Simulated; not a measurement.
**From PBEsol to G0W0: ScAlN2 (wurtzite [0001] superlattice) (P3m1)**

How far does one-shot GW move the PBEsol gap of ScAlN2 (wurtzite [0001] superlattice) (P3m1)?

Program: an electronic-structure code. Level of theory: PBEsol, then G0W0 on it, plane waves, PAW. Results are calculated unless marked as measured.

This is a report of a sequence of runs, with most program output left out.

The structure was built from a prototype and need not be the compound's stable phase.

### Step 1. The starting structure

It takes space group P3m1 (No. 156, trigonal). Conventional cell: a = 3.302 Å, b = 3.302 Å, c = 5.281 Å, α = 90.00°, β = 90.00°, γ = 120.00°. Nearest to Al lie 4 N at 1.88 to 2.03 Å. Nearest to N lie 1 Al at 1.88 Å and 3 Sc at 2.00 Å. Nearest to Sc lie 4 N at 2.00 to 2.10 Å. Nearest to N lie 3 Al at 2.03 Å and 1 Sc at 2.10 Å. It derives from AlN. Farther neighbours and most contacts between anions are not listed.

Coordinates:

```cif
data_structure
_symmetry_space_group_name_H-M 'P 1'
_symmetry_Int_Tables_number 1
_cell_length_a 3.3015
_cell_length_b 3.3015
_cell_length_c 5.2805
_cell_angle_alpha 90.000
_cell_angle_beta 90.000
_cell_angle_gamma 120.000
_cell_volume 49.85
loop_
_atom_site_label
_atom_site_type_symbol
_atom_site_fract_x
_atom_site_fract_y
_atom_site_fract_z
_atom_site_occupancy
Al1 Al 0.33333 0.66667 0.06499 1
N2 N 0.33333 0.66667 0.42061 1
Sc3 Sc 0.66667 0.33333 0.53663 1
N4 N 0.66667 0.33333 0.93501 1
```

The start is a generated structure, not a measured one.

The logs state that the PAW files were generated under PBE.

### Step 2. Relaxing the structure

The structure is relaxed first.

This step: DFT, PBEsol, plane waves, PAW; PAW set soft_1.

The input, input.yaml:

```yaml
crystal:
  lattice:
    - [3.3015, 0.0, 0.0]
    - [-1.65075, 2.8591828706, 0.0]
    - [0.0, 0.0, 5.2805]
  atoms:
    - { symbol: Al, position: [0.3333333333, 0.6666666667, 0.064988164] }
    - { symbol: "N", position: [0.3333333333, 0.6666666667, 0.4206054351] }
    - { symbol: Sc, position: [0.6666666667, 0.3333333333, 0.5366291071] }
    - { symbol: "N", position: [0.6666666667, 0.3333333333, 0.935011836] }
kpoints:
  mp_grid: { grid: [9, 9, 4] }
hamiltonian:
  xc: pbesol
  pseudopotentials: { kind: paw, paw: { folder: soft_1 }, xc_functional: pbe }
scf:
  occupations: { method: fermi_dirac, width: 0.02 }
relax:
  f_tol: 0.015
  max_steps: 100
  cell: {}
output:
  write_density: true
  write_potential: true
  elf: true
  volumetric_format: npy
```

Command:

```sh
dft run input.yaml --threads 8 --pin off --max-ram 17510MiB --backend cpu --events-out ev --progress --plain --runs-dir out
```

Wall time 9.2 s (8 threads of Arm Neoverse N1, shared host); peak memory 0.45 GiB.

The steps of the relaxation:

```tsv
step	energy less that of the first step (eV)	largest force component (eV/Å)	pressure (GPa)	volume (Å³)
1	0.0000	1.6202	-0.60	49.85
2	-0.1551	0.4943	-2.06	49.65
3	-0.1653	0.3289	-1.04	49.33
4	-0.1735	0.0270	-0.20	49.03
5	-0.1740	0.0085	0.08	48.94
6	-0.1741	0.0115	0.00	48.94
7*	-0.1735	0.0115	-0.03	48.94
8	-0.1735	0.0008	0.00	48.92
9*	-0.1735	0.0008	0.00	48.92
```

Relaxation steps marked * repeat the geometry before them on a plane-wave basis chosen anew for their cell, so energy and pressure can jump there.

Forces are held to the 6 operations that the run works with; a distortion that breaks them can't arise in this run.

```tsv
conventional cell, symmetrised	before	after	change
a (Å)	3.302	3.328	+0.8 %
b (Å)	3.302	3.328	+0.8 %
c (Å)	5.281	5.100	-3.4 %
volume (Å³/atom)	12.46	12.23	-1.9 %
```

The atoms that moved most (Å, as changes of fractional coordinates times the final cell):

```tsv
atom	dx	dy	dz	length
N4	0.000	0.000	0.107	0.107
Al1	0.000	0.000	-0.084	0.084
N2	0.000	0.000	-0.016	0.016
Sc3	0.000	0.000	-0.006	0.006
```

The relaxed structure:

```xyz
4
Lattice="3.3279 0.0000 0.0000 -1.6639 2.8820 0.0000 0.0000 0.0000 5.1004" Properties=species:S:1:pos:R:3 pbc="T T T"
Al    0.0000    1.9213    0.2470
N     0.0000    1.9213    2.1292
Sc    1.6639    0.9607    2.7307
N     1.6639    0.9607    4.8759
```

### Step 3. Bands along the symmetry lines

Levels along a band path and on the mesh show where this functional puts the band edges.

The input, input.yaml:

```yaml
crystal:
  lattice:
    - [3.32785183, 0.0, 0.0]
    - [-1.663925915, 2.8820042248, 0.0]
    - [0.0, 0.0, 5.1004472896]
  atoms:
    - { symbol: Al, position: [0.3333333333, 0.6666666667, 0.0484213202] }
    - { symbol: "N", position: [0.3333333333, 0.6666666667, 0.4174526735] }
    - { symbol: Sc, position: [0.6666666667, 0.3333333333, 0.5353816109] }
    - { symbol: "N", position: [0.6666666667, 0.3333333333, 0.9559789376] }
kpoints:
  mp_grid: { grid: [12, 12, 4] }
  band_path:
    path:
      - [[0.0, 0.0, 0.0], [0.5, 0.0, 0.0], [0.33333333, 0.33333333, 0.0], [0.0, 0.0, 0.0], [0.0, 0.0, 0.5], [0.5, 0.0, 0.5], [0.33333333, 0.33333333, 0.5], [0.0, 0.0, 0.5]]
      - [[0.5, 0.0, 0.5], [0.5, 0.0, 0.0]]
      - [[0.33333333, 0.33333333, 0.5], [0.33333333, 0.33333333, 0.0]]
    npoints: 10
hamiltonian:
  xc: pbesol
  pseudopotentials: { kind: paw, paw: { folder: soft_1 }, xc_functional: pbe }
scf:
  occupations: { method: fermi_dirac, width: 0.02 }
  n_extra_bands: 5
output:
  eigenvalues: true
  forces: true
  stress: true
  write_density: true
  write_potential: true
  elf: true
  volumetric_format: npy
```

Elapsed: 3.2 s, on 8 threads; peak memory 0.46 GiB; 18 s of CPU time.

Numbers from this step:

```yaml
pressure: 0.002076 GPa
filled_bands: 12
gap: 3.258 eV
valence_top_at: H
conduction_bottom_at: H
least_direct_gap: 3.258 eV
```

Over mesh and path the gap is 3.258 eV, direct, at k = (0.333, 0.333, 0.500).

The electronic bands at the labelled points (eV, zero at the top of the highest nominally filled band):

```tsv
point	band 9	band 10	band 11	band 12	band 13	band 14	band 15	band 16
Γ	-1.49	-0.63	-0.63	-0.19	3.26	5.12	5.12	6.83
halfway	-1.84	-1.30	-0.76	-0.19	4.19	5.03	5.34	6.12
M	-1.85	-1.52	-0.45	-0.20	3.76	4.89	5.60	5.75
halfway	-2.30	-1.63	-0.75	-0.13	3.73	4.81	5.46	5.72
K	-2.09	-1.32	-1.30	-0.01	3.28	5.26	5.29	5.44
halfway	-2.11	-1.32	-0.89	-0.19	4.36	4.60	5.85	6.12
Γ	-1.49	-0.63	-0.63	-0.19	3.26	5.12	5.12	6.83
halfway	-1.52	-0.82	-0.63	-0.63	3.96	5.31	5.31	7.02
A	-1.55	-1.40	-0.63	-0.63	4.89	5.50	5.50	6.24
halfway	-1.51	-1.44	-0.59	-0.51	4.50	5.43	5.45	6.89
L	-1.78	-1.63	-0.24	-0.15	3.87	4.87	5.63	5.90
halfway	-2.37	-1.36	-0.42	-0.06	3.70	4.83	5.80	6.09
H	-2.14	-1.14	-0.71	0.00	3.26	4.75	5.82	7.08
halfway	-1.99	-1.17	-0.83	-0.29	4.65	4.97	5.73	6.77
A	-1.55	-1.40	-0.63	-0.63	4.89	5.50	5.50	6.24
jump to L	-1.78	-1.63	-0.24	-0.15	3.87	4.87	5.63	5.90
halfway	-1.95	-1.66	-0.29	-0.22	3.73	4.97	5.74	6.09
M	-1.85	-1.52	-0.45	-0.20	3.76	4.89	5.60	5.75
jump to H	-2.14	-1.14	-0.71	0.00	3.26	4.75	5.82	7.08
halfway	-1.75	-1.35	-1.23	0.00	3.27	5.12	5.51	6.16
K	-2.09	-1.32	-1.30	-0.01	3.28	5.26	5.29	5.44
```

Valence density in the ca plane at fractional y = 0.333, with atoms of Sc and N within 0.2 Å of it. It is the smooth field of the valence electrons, not physical close to the nuclei.

Values in e/Å³, 9 rows by 14 columns, each cell a mean:
```
0.7 0.4 0.2 0.1 0.1 0.2 0.6 1.1 0.8 0.3 0.2 0.3 0.5 0.8
1.9 0.8 0.3 0.1 0.1 0.5 2.5 4.9 4.0 1.4 0.4 0.6 1.5 2.4
3.0 1.2 0.3 0.1 0.2 1.0 4.7 8.1 6.8 2.6 0.6 0.9 2.6 3.4
2.6 1.0 0.3 0.1 0.1 0.8 3.7 6.8 5.6 2.0 0.5 0.8 2.1 3.1
1.1 0.5 0.2 0.1 0.1 0.3 1.2 2.5 2.0 0.7 0.3 0.4 0.9 1.4
0.4 0.3 0.2 0.1 0.2 0.3 0.4 0.5 0.3 0.2 0.1 0.2 0.3 0.4
0.2 0.1 0.1 0.2 0.2 0.4 0.4 0.3 0.2 0.1 0.1 0.1 0.1 0.2
0.1 0.1 0.1 0.2 0.3 0.4 0.4 0.3 0.2 0.1 0.1 0.1 0.1 0.1
0.3 0.2 0.1 0.1 0.2 0.3 0.4 0.3 0.2 0.1 0.1 0.1 0.2 0.3
```
Columns run along c (5.1 Å), rows up along a (3.3 Å). Atoms in or near the plane, at fractional coordinates: Sc at (0.54, 0.67), N at (0.96, 0.67).

Electrostatic potential energy in the ca plane at fractional y = 0.333, with atoms of Sc and N within 0.2 Å of it. With pseudopotentials it is smooth inside the atoms' cores, unlike the true potential.

Ten even steps from '0' (-45 eV) to '9' (11 eV), each cell a mean:
```
99999876689998
58999731258963
17998610037830
38999620048841
79999853468986
99999988889999
88999999999999
88899999999998
88999999999999
```
Columns run along c (5.1 Å; values clipped at the 3rd and 97th percentile), rows up along a (3.3 Å). Atoms in or near the plane, at fractional coordinates: Sc at (0.54, 0.67), N at (0.96, 0.67).

### Step 4. One-shot GW

G0W0 replaces the xc potential by a self-energy built once from the orbitals of the start. Levels are corrected in the window of bands that the input names, at points of the mesh.

This step: G0W0 on PBEsol, plane waves, PAW; PAW set soft_1.

input.yaml, the sections that differ from step 3:

```yaml
kpoints:
  mp_grid: { grid: [6, 6, 4] }
scf:
  occupations: { method: fixed }
gw:
  n_empty_bands: 128
  ecut_chi: 110.0
  qp_bands: [v2, c2]
  qp_kpoints: band_edges
  screening: { model: contour_deformation }
# crystal, hamiltonian: as in step 3
# output: removed
```

Wall time 79 s (8 threads); peak memory 0.79 GiB; 8.7 min of CPU time.

Numbers from this step:

```
bands summed                                    : 140
RPA ε∞ on this mesh (eigenvalues)               : 5.683, 5.708, 5.708
plane waves in the screening matrix             : 123
q-points in the mesh                            : 144
G0W0 gap over the corrected points              : 4.169 eV
k of the valence top                            : 0.3333, 0.3333, -0.5
k of the conduction bottom                      : 0, 0, 0
starting gap on the mesh                        : 3.258 eV
Z at the valence top                            : 0.7495
Z at the conduction bottom                      : 0.8022
least direct G0W0 gap over the corrected points : 4.438 eV
```

Over 22 of 24 irreducible mesh points the G0W0 gap is 4.169 eV, from k = (0.333, 0.333, -0.500) to k = Γ. The PBEsol gap of this run on the mesh is 3.258 eV. Other states bound it: the two that bound the G0W0 gap lie 3.261 eV apart in PBEsol, so state for state the correction is 4.169 − 3.261 = +0.908 eV, while gap against gap it is 4.169 − 3.258 = +0.911 eV. The start of this run differs from the step before in mesh (12×12×4 and 6×6×4).

Labels follow the order of the start: v1 is the top filled band, c1 the lowest empty one; levels that stay degenerate share a row, the window can cut a multiplet, doubted levels are not marked in this list, bands outside the window were not corrected, and the list may be a part of the corrected levels. Levels before and after the correction, in eV, zero at the valence-band top of each column:

```tsv
	conduction bottom	valence top
Kohn-Sham	3.26	0.00
G0W0	4.17	0.00
```

```tsv
	level	occupation	energy (eV)
Kohn-Sham	Γ v2	2	-0.628
Kohn-Sham	Γ v1	2	-0.188
Kohn-Sham	Γ c1	0	3.261
Kohn-Sham	Γ c2	0	5.123
Kohn-Sham	(0.333 0.333 -0.5) v2	2	-0.712
Kohn-Sham	(0.333 0.333 -0.5) v1	2	0.000
Kohn-Sham	(0.333 0.333 -0.5) c1	0	3.258
Kohn-Sham	(0.333 0.333 -0.5) c2	0	4.749
G0W0	Γ v2	2	-0.895
G0W0	Γ v1	2	-0.269
G0W0	Γ c1	0	4.169
G0W0	Γ c2	0	6.961
G0W0	(0.333 0.333 -0.5) v2	2	-0.889
G0W0	(0.333 0.333 -0.5) v1	2	0.000
G0W0	(0.333 0.333 -0.5) c1	0	4.670
G0W0	(0.333 0.333 -0.5) c2	0	6.304
```

The parts of the quasiparticle energy for the two states that bound the G0W0 gap, in eV on the run's own scale (QP = start + Σx + Σc − Vxc, with Σc at the quasiparticle energy):

```tsv
edge	k	band	start	Σx	Σc	Vxc	Z	QP
valence top	(0.333, 0.333, -0.500)	12	7.698	−21.353	3.051	−18.007	0.750	7.403
conduction bottom	Γ	13	10.959	−8.918	−3.799	−13.331	0.802	11.572
```

### Step 5. Side by side

Each gap is the least one over the points named; times are wall times on shared hosts, not benchmarks. A G0W0 time includes the run's own self-consistent start. Rows marked * are further runs, not shown as steps, whose inputs differ from the G0W0 step on the same start in the columns given; solver thresholds can differ too. Symmetry makes (0.333, 0.333, 0.500) and (0.333, 0.333, -0.500) one point.

```tsv
level	mesh	files, cutoff	bands summed, screening	points	gap (eV)	valence top	conduction bottom	least direct gap (eV)	time
PBEsol	12×12×4	soft_1 PAW, 420 eV	-	mesh and path	3.258	(0.333, 0.333, 0.500)	(0.333, 0.333, 0.500)	3.258	3.2 s
G0W0@PBEsol*	6×6×4	soft_1 PAW, 420 eV	44, 44 eV	23 of 24 irreducible mesh points	3.830	(0.333, 0.333, -0.500)	Γ	4.093	19 s
G0W0@PBEsol	6×6×4	soft_1 PAW, 420 eV	140, 110 eV	22 of 24 irreducible mesh points	4.169	(0.333, 0.333, -0.500)	Γ	4.438	79 s
```

### Step 6. What came out

```json
{
 "PBEsol gap over mesh and path": "3.258 eV, direct, at k = (0.333, 0.333, 0.500)",
 "G0W0@PBEsol gap over 22 of 24 irreducible mesh points": "4.169 eV, from k = (0.333, 0.333, -0.500) to k = Γ",
 "GW settings": "6×6×4 mesh, 128 empty bands, screening to 110 eV, PAW set soft_1 files",
 "known limits": "finite bands, screening cutoff and k mesh; no spin-orbit coupling in G0W0"
}
```

**Reading.** Over 22 of 24 irreducible mesh points the G0W0 gap is 4.169 eV, from k = (0.333, 0.333, -0.500) to k = Γ. The PBEsol gap of this run on the mesh is 3.258 eV. Other states bound it: the two that bound the G0W0 gap lie 3.261 eV apart in PBEsol, so state for state the correction is 4.169 − 3.261 = +0.908 eV, while gap against gap it is 4.169 − 3.258 = +0.911 eV. The valence state moves by 7.403 − 7.698 = −0.295 eV and the conduction state by 11.572 − 10.959 = +0.613 eV, on the run's own scale; with 44 bands the edge states move by +0.275 and +0.844 eV, so the split between the edges depends on the bands and cutoff. Both edges that PBEsol shows over mesh and path lie at k points where levels were corrected. G0W0 has the conduction bottom at another k point than that. Levels at other points were not corrected, so a lower G0W0 gap elsewhere in the zone is not ruled out. From 44 bands and 44 eV to 140 bands and 110 eV the gap moves by 4.169 − 3.830 = +0.339 eV; bands and screening cutoff rise together, so their parts are not told apart. Two runs can't test a law of convergence, so the limit is not known. The G0W0 runs are scalar-relativistic. No pair of G0W0 runs that differ in the mesh alone is shown (6×6×4 is a supercell whose nearest images lie 20 Å apart), so the error from the mesh is not known here. G0W0 is shown with one set of atomic data (soft_1 PAW), so the error from the files is not known here.

[Paths, hosts, dates, memory and timing lines, banners, echoed tables and standing remarks are left out of the program output.]

[Logs are printed without paths, hosts, clocks, repeated set-up lines and the standing remarks that a program may print on its own settings, such as how far it seeks lower states.]

[Runs of the session that timed out or met a known fault of the program may be left out.]

[Cells called generated may have been cut or substituted from an entry of the Crystallography Open Database or the Materials Project.]

[Hosts, paths, dates, database ids (printed as entryN), source tags and the programs' standing remarks are cut or masked in the printed files.]

[Where an RPA ε∞ is given, it is that of the G0W0 mesh and is not shown converged in it. Names of k-points follow the symmetry that the program found, which can be lower than the space group named. Band edges on a path are those of the sampled points; other points can move an edge, and change direct to indirect where valleys lie close.]

[Hybrid gaps are those of their k-mesh and are not shown converged in it.]
